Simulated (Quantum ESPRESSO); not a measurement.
# Os (P6_3/mmc): coupling and resistivity with EPW, part 2 of 4

How strongly do phonons scatter the electrons of Os (P6_3/mmc), and how dense must the meshes be?

Quantum ESPRESSO 7.5; DFT PBE, scalar-relativistic, plane waves, PseudoDojo 0.4.1 norm-conserving pseudopotentials.

So far. Step 2 (Relaxation): The volume ends at 14.25 Å³ an atom, +1.9 % from the start. Step 3 (Ground state): The Fermi level lies at 25.70 eV and the pressure is 0.0097 GPa.

## Step 4: Phonons on the coarse mesh (continued)

Frequencies at the irreducible wavevectors:

| q1 | q2 | q3 | star | mode 1 (cm⁻¹) | mode 2 (cm⁻¹) | mode 3 (cm⁻¹) | mode 4 (cm⁻¹) | mode 5 (cm⁻¹) | mode 6 (cm⁻¹) |
| --- | --- | --- | --- | --- | --- | --- | --- | --- | --- |
| 0 | 0 | 0 | 1 | 2.4 | 4.6 | 4.6 | 153.1 | 153.1 | 219.6 |
| 0 | 0 | 0.5 | 1 | 114.7 | 114.7 | 114.7 | 114.7 | 170.2 | 170.2 |
| 0 | 0.3333 | 0 | 6 | 109.1 | 124.6 | 160.1 | 179.6 | 179.9 | 195.2 |
| 0 | 0.3333 | 0.5 | 6 | 135.7 | 135.7 | 157 | 157 | 212.9 | 212.9 |
| 0.3333 | 0.3333 | 0 | 2 | 134.7 | 134.7 | 176.6 | 176.7 | 176.7 | 223 |
| 0.3333 | 0.3333 | 0.5 | 2 | 150.7 | 150.7 | 189 | 189 | 202.3 | 202.3 |

The lowest mode off the zone centre lies at 109 cm⁻¹ and the highest of all solved modes at 223 cm⁻¹, so the solved wavevectors are stable. The acoustic modes at the centre lie within 4.6 cm⁻¹ of zero before the sum rule is imposed.

## Step 5: Bands for the check

Bands on a path serve later as the test of the Wannier interpolation; inside the frozen window, points that lie on the coarse mesh match by construction, and those between them test it.

Input file bands.in:

```
 &control
    calculation='bands',
    prefix='x',
    outdir='./tmp',
    pseudo_dir='./pseudo',
    verbosity='high',
 /
 &system
    ibrav=0,
    nat=2,
    ntyp=1,
    ecutwfc=74.0,
    occupations='smearing',
    smearing='mv',
    degauss=0.02,
    nbnd=58,
 /
 &electrons
    conv_thr=1.0d-10,
 /
ATOMIC_SPECIES
 Os    190.2300  Os.upf
CELL_PARAMETERS angstrom
     2.749870400    0.000000000    0.000000000
    -1.374935200    2.381457600    0.000000000
     0.000000000    0.000000000    4.351419700
ATOMIC_POSITIONS crystal
 Os     0.333333300   0.666666700   0.250000000
 Os     0.666666700   0.333333300   0.750000000
K_POINTS crystal
48
 0.00000000 0.00000000 0.00000000 0.02083333
 0.04545455 -0.00000000 0.00000000 0.02083333
 0.09090909 -0.00000000 0.00000000 0.02083333
 0.13636364 -0.00000000 0.00000000 0.02083333
[the list of k-points goes on]
```

Launch:

```console
$ OMP_NUM_THREADS=1 mpirun -n 8 pw.x -nk 8 -in bands.in > bands.out
```

The program printed:

```text
[banner, memory and clock lines left out]
[...]
number of Kohn-Sham states=           58
```

Elapsed: 7.6 s, on 8 MPI ranks of Arm Neoverse V2, shared host.

## Step 6: States on the coarse mesh

Wannier functions need the states on a full uniform k mesh, and the couplings need it to be a multiple of the q mesh.

Input file nscf.in:

```
 &control
    calculation='nscf',
    prefix='x',
    outdir='./tmp',
    pseudo_dir='./pseudo',
    verbosity='high',
 /
 &system
    ibrav=0,
    nat=2,
    ntyp=1,
    ecutwfc=74.0,
    occupations='smearing',
    smearing='mv',
    degauss=0.02,
    nbnd=58,
 /
 &electrons
    conv_thr=1.0d-11,
 /
ATOMIC_SPECIES
 Os    190.2300  Os.upf
CELL_PARAMETERS angstrom
     2.749870400    0.000000000    0.000000000
    -1.374935200    2.381457600    0.000000000
     0.000000000    0.000000000    4.351419700
ATOMIC_POSITIONS crystal
 Os     0.333333300   0.666666700   0.250000000
 Os     0.666666700   0.333333300   0.750000000
K_POINTS crystal
486
 0.00000000 0.00000000 0.00000000 0.00205761
 0.00000000 0.00000000 0.16666667 0.00205761
 0.00000000 0.00000000 0.33333333 0.00205761
 0.00000000 0.00000000 0.50000000 0.00205761
[the list of k-points goes on]
```

Launch:

```console
$ OMP_NUM_THREADS=1 mpirun -n 8 pw.x -nk 8 -in nscf.in > nscf.out
```

The program printed:

```text
[banner, memory and clock lines left out]
[...]
number of Kohn-Sham states=           58
     the Fermi energy is    25.7017 ev
```

Wall time 74 s (8 MPI ranks).

## Step 7: Wannier functions and couplings

Projections Os s, p, d start 18 Wannier functions; states up to 2.5 eV over the Fermi level are frozen, and the projected functions are kept without the localisation step. Hamiltonian, force constants and couplings go to real space.

Input file epw1.in:

```
--
 &inputepw
    prefix='x',
    outdir='./tmp',
    dvscf_dir='./save',
    elph=.true.,
    etf_mem=1,
    nbndsub=18,
    bands_skipped='exclude_bands = 1-8',
    use_ws=.true.,
    vme='wannier',
    asr_typ='crystal',
    nk1=9,
    nk2=9,
    nk3=6,
    nq1=3,
    nq2=3,
    nq3=2,
    amass(1)=190.23,
    epwwrite=.true.,
    epwread=.false.,
    wannierize=.true.,
    num_iter=0,
    dis_win_max=65.7,
    dis_froz_max=28.202,
    proj(1)='Os:s;p;d',
    wdata(1)='dis_num_iter = 600',
    wdata(2)='guiding_centres = .true.',
    wdata(3)='num_print_cycles = 50',
    wdata(4)='dis_mix_ratio = 0.7',
    band_plot=.true.,
    filkf='path.dat',
    filqf='path.dat',
    fsthick=100.0,
    efermi_read=.true.,
    fermi_energy=25.7017,
 /
```

Launch:

```console
$ OMP_NUM_THREADS=1 mpirun -n 8 epw.x -nk 8 -in epw1.in > epw1.out
```

The program printed:

```text
[the first part of the log is left out]
     Number of WS vectors for phonons       47
     Number of WS vectors for electron-phonon       47
     Maximum number of cores for efficient parallelization       94
     Inside velocity step 1
     Velocity matrix elements calculated
     Writing Hamiltonian, Dynamical matrix and EP vertex in Wann rep to file
     ===================================================================
     Memory usage:  VmHWM =       603Mb
                   VmPeak =      1098Mb
     ===================================================================
     Using q-mesh file: path.dat
     WARNING: q-point weigths do not add up to 1 [loadqmesh_serial]
     Size of q point mesh for interpolation:         48
     Using k-mesh file: path.dat
     WARNING: k-point weigths do not add up to 1 [loadkmesh_para]
     Size of k point mesh for interpolation:         48
     Fermi energy coarse grid =  25.701724 eV
     ===================================================================
     Fermi energy is read from the input file: Ef =  25.701700 eV
     ===================================================================
     Skipping    8 occupied bands:
     The Fermi level will be determined with  16.00000 electrons
              ibndmin =     1  ebndmin =    14.875 eV
              ibndmax =    18  ebndmax =    55.969 eV
     Number of ep-matrix elements per pool :        11664 ~=   91.12 Kb (@ 8 bytes/ DP)
     We only need to compute       48 q-points
     ===================================================================
     Memory usage:  VmHWM =       603Mb
                   VmPeak =      1098Mb
     ===================================================================
```

Run time: 8.7 min. Hardware: 8 MPI ranks; 69 min of CPU time.

This step gave:

```
r.m.s. error of the interpolated bands from 2 eV under to 1 eV over the Fermi level : 3 meV
largest error in that range                                                         : 12.1 meV
lowest interpolated frequency on the path                                           : 0 cm⁻¹
```

The electronic bands at the labelled points (eV, zero at the Fermi level; # counts the bands kept):

| point | #5 | #6 | #7 | #8 | #9 | #10 | #11 | #12 |
| --- | --- | --- | --- | --- | --- | --- | --- | --- |
| Γ | -2.77 | -2.19 | -2.19 | -1.52 | -1.52 | -0.04 | 1.63 | 1.63 |
| 0.45 of the way | -2.98 | -2.53 | -1.84 | -1.30 | -1.05 | -0.62 | 2.25 | 6.74 |
| M | -2.89 | -2.55 | -1.87 | 1.97 | 2.51 | 2.63 | 4.29 | 5.54 |
| halfway | -3.60 | -2.79 | -1.71 | 1.55 | 2.01 | 2.25 | 4.75 | 5.65 |
| K | -3.38 | -3.38 | -1.35 | 1.41 | 1.41 | 1.98 | 5.16 | 5.16 |
| 0.46 of the way | -3.39 | -2.91 | -1.92 | -0.82 | 0.34 | 1.25 | 2.20 | 8.22 |
| Γ | -2.77 | -2.19 | -2.19 | -1.52 | -1.52 | -0.04 | 1.63 | 1.63 |
| halfway | -3.15 | -2.60 | -2.60 | -1.93 | -0.61 | -0.61 | 1.62 | 1.62 |
| A | -3.19 | -3.19 | -3.19 | -3.19 | 0.85 | 0.85 | 0.85 | 0.85 |
| 0.45 of the way | -3.17 | -3.17 | -1.99 | -1.99 | 0.76 | 0.76 | 1.59 | 1.59 |
| L | -1.19 | -1.19 | -0.21 | -0.21 | 2.30 | 2.30 | 3.20 | 3.20 |

The same for Wannier interpolation:

| point | #5 | #6 | #7 | #8 | #9 | #10 | #11 | #12 |
| --- | --- | --- | --- | --- | --- | --- | --- | --- |
| Γ | -2.77 | -2.19 | -2.19 | -1.52 | -1.52 | -0.04 | 1.63 | 1.63 |
| M | -2.92 | -2.55 | -1.87 | 1.97 | 2.51 | 2.63 | 4.35 | 5.62 |
| K | -3.38 | -3.38 | -1.35 | 1.41 | 1.41 | 1.98 | 5.25 | 5.25 |
| Γ | -2.77 | -2.19 | -2.19 | -1.52 | -1.52 | -0.04 | 1.63 | 1.63 |
| A | -3.19 | -3.19 | -3.19 | -3.19 | 0.85 | 0.85 | 0.85 | 0.85 |
| L | -1.19 | -1.19 | -0.22 | -0.22 | 2.30 | 2.30 | 3.26 | 3.26 |

Phonon branches along the path, in cm⁻¹:

| point | branch 1 | branch 2 | branch 3 | branch 4 | branch 5 | branch 6 |
| --- | --- | --- | --- | --- | --- | --- |
| Γ | 0 | 0 | 0 | 153 | 153 | 220 |
| 0.45 of the way | 83 | 99 | 138 | 170 | 178 | 186 |
| M | 125 | 128 | 148 | 186 | 202 | 211 |
| halfway | 130 | 144 | 144 | 181 | 196 | 217 |
| K | 135 | 135 | 176 | 177 | 177 | 223 |
| 0.46 of the way | 114 | 121 | 161 | 164 | 187 | 189 |
| Γ | 0 | 0 | 0 | 153 | 153 | 220 |
| halfway | 64 | 64 | 97 | 144 | 144 | 209 |
| A | 115 | 115 | 115 | 115 | 170 | 170 |
| 0.45 of the way | 124 | 124 | 142 | 142 | 199 | 199 |
| L | 147 | 147 | 166 | 166 | 221 | 221 |

The phonon branches as a text plot (rows in cm⁻¹):

```
    218 |**             **********         *****             ****
    209 |  **      *****          *      **     *         ***
    200 |    *    ********         *    *        *       *
    190 |     ** **  **   **   ****** **          *     *
    181 |     *******  ********      *                 *
    172 |    *****           ******* ****          ****
    163 |   **  **          *  **   *   **                   ****
    153 |***      **      **     * * *    ******  *       ***
    144 |           ********      *             *        *    ***
    135 |     **   *    * *********   **         *      *   **
    125 |        ** ******         **            **    * ***
    116 |    *  * **                *              ******
    107 |        *                   *  *
     98 |     ***                    ***        * *
     88 |   *                         ** *
     79 |    ***                        *        *
     70 |    *                          *      *
     60 |  **                            **     *
     51 |   *                            *
     42 |  *                              *    *
     33 | **                              ** **
     23 | *                                * **
     14 | *                                *
      5 |*                                  *
         Γ            M      K              Γ      A            L
```

Near the Fermi level the interpolated bands miss those of pw.x by 3 meV r.m.s. and 12 meV at most, each level matched to the nearest interpolated one; the r.m.s. value is under the 60 meV set for going on.

## Step 8: Coupling and Tc: fine k 16×16×8, q 8×8×4, width 0.15 eV, window 0.61 eV

The couplings are interpolated to a fine mesh near the Fermi level; their sum gives α²F and λ, and the linearised gap equation gives Tc.

Input file a2f-1.in:

```
--
 &inputepw
    prefix='x',
    outdir='./tmp',
    dvscf_dir='./save',
    elph=.true.,
    etf_mem=1,
    nbndsub=18,
    bands_skipped='exclude_bands = 1-8',
    use_ws=.true.,
    vme='wannier',
    asr_typ='crystal',
    nk1=9,
    nk2=9,
    nk3=6,
    nq1=3,
    nq2=3,
    nq3=2,
    amass(1)=190.23,
    epwwrite=.false.,
    epwread=.true.,
    wannierize=.false.,
    nkf1=16,
    nkf2=16,
    nkf3=8,
    nqf1=8,
    nqf2=8,
    nqf3=4,
    mp_mesh_k=.true.,
    ephwrite=.true.,
    eliashberg=.true.,
    liso=.true.,
    limag=.true.,
    tc_linear=.true.,
    tc_linear_solver='lapack',
    fsthick=0.61,
    degaussw=0.15,
    degaussq=0.5,
    nqstep=500,
    muc=0.13,
    wscut=0.3,
    nsiter=500,
    nstemp=7,
    temps=0.5 1.0 2.0 4.0 8.0 16.0 32.0,
 /
```

Launch:

```console
$ OMP_NUM_THREADS=1 mpirun -n 8 epw.x -nk 8 -in a2f-1.in > a2f-1.out
```

The program printed:

```text
[the first part of the log is left out]
            Electron smearing (eV) =    0.150000000000000D+00
                 Fermi window (eV) =    0.610000000000000D+00
     Finish writing .ephmat files
     ===================================================================
     Memory usage:  VmHWM =       125Mb
                   VmPeak =       601Mb
     ===================================================================
     Finish writing dos file x.dos
     Finish writing phdos files x.phdos and x.phdos_proj
     ===================================================================
     Solve isotropic Eliashberg equations
     ===================================================================
     Finish reading freq file
                  Fermi level (eV) =     2.5722381759E+01
     DOS(states/spin/eV/Unit Cell) =     4.2676195237E-01
            Electron smearing (eV) =     1.5000000000E-01
                 Fermi window (eV) =     6.1000000000E-01
     Nr irreducible k-points within the Fermi shell =        74 out of       150
           3 bands within the Fermi window
     Finish reading egnv file
     Max nr of q-points =       148
     Finish reading ikmap files
     Start reading .ephmat files
     Finish reading .ephmat files
     a2f file is not found to estimate initial gap: calculating a2f files
     Finish reading a2f file
     Electron-phonon coupling strength =    0.4285165
     Estimated Tc using McMillan expression =   0.6390 K for muc =   0.1300
     Estimated Tc using Allen-Dynes modified McMillan expression =   0.6481 K
     Estimated Tc using SISSO machine learning model =   0.6953 K
     Estimated w_log =  18.3766 meV
     Estimated BCS superconducting gap using McMillan Tc =   0.0969 meV
     WARNING WARNING WARNING
     The code may crash since tempsmax =   32.000 K is larger than McMillan Tc =     0.639 K
     Start: Solving (isotropic) linearized Eliashberg equation with solver = lapack
     For the first Temp.    0.50  K
       Total number of frequency points nsiw(     1) =   1108
       Cutoff frequency wscut =     0.3001
     Superconducting transition temp. Tc is the one which has Max. eigenvalue close to 1
      -----------------------------------------------------------------
             Temp.       Max.         nsiw     wscut    Nr. of iters
             (K)       eigenvalue    (itemp)   (eV)      to Converge
      -----------------------------------------------------------------
             0.50      1.2845577     1108      0.3001        1
             1.00      1.0826313      554      0.3002        1
             2.00      0.8824079      277      0.3005        1
             4.00      0.6849187      139      0.3021        1
             8.00      0.4907609       69      0.3010        1
            16.00      0.3046442       35      0.3075        1
            32.00      0.1373841       17      0.3032        1
      -----------------------------------------------------------------
     Finish: Solving (isotropic) linearized Eliashberg equation
```

It took 62 s on 8 MPI ranks; 8.3 min of CPU time.

Numbers from this step:

- coupling constant λ: 0.4285
- log mean phonon energy ħω_log: 18.38 meV
- density of states at the Fermi level: 0.4268 states/eV a spin and cell
- Fermi level on the fine mesh: 25.72 eV

The a2F has structure finer than the step of the table below, so its rows give means over 1 meV, whole bins alone (the curve runs from 0.06 to 30.0 meV). Peaks (meV: height): 16.2: 0.410, 18.4: 0.540, 22.3: 0.351, 25.2: 0.363.

The a2F by phonon energy; means over each step:

phonon energy (meV), a2F and a bar:
```
        4      0.000 
        5      0.004 
        6      0.024 ##
        7      0.006 
        8      0.012 #
        9      0.012 #
       10      0.058 ####
       11      0.031 ##
       12      0.020 #
       13      0.063 ####
       14      0.054 ####
       15      0.114 ########
       16      0.365 ########################
       17      0.296 ####################
       18      0.455 ##############################
       19      0.376 #########################
       20      0.297 ####################
       21      0.301 ####################
       22      0.332 ######################
       23      0.213 ##############
       24      0.219 ##############
       25      0.332 ######################
       26      0.318 #####################
       27      0.168 ###########
       28      0.021 #
       29      0.000
```

λ = 0.429 and ħω_log = 18.4 meV. The eigenvalue passes 1 near 1.3 K.

(Continued in part 3 of 4.)

[The logs of pw.x and epw.x are selected lines.]

[Logs are printed without paths, hosts, clocks, repeated set-up lines and the standing remarks that a program may print on its own settings, such as how far it seeks lower states.]

[Hosts, paths, dates, database ids (printed as entryN), source tags and the programs' standing remarks are cut or masked in the printed files.]
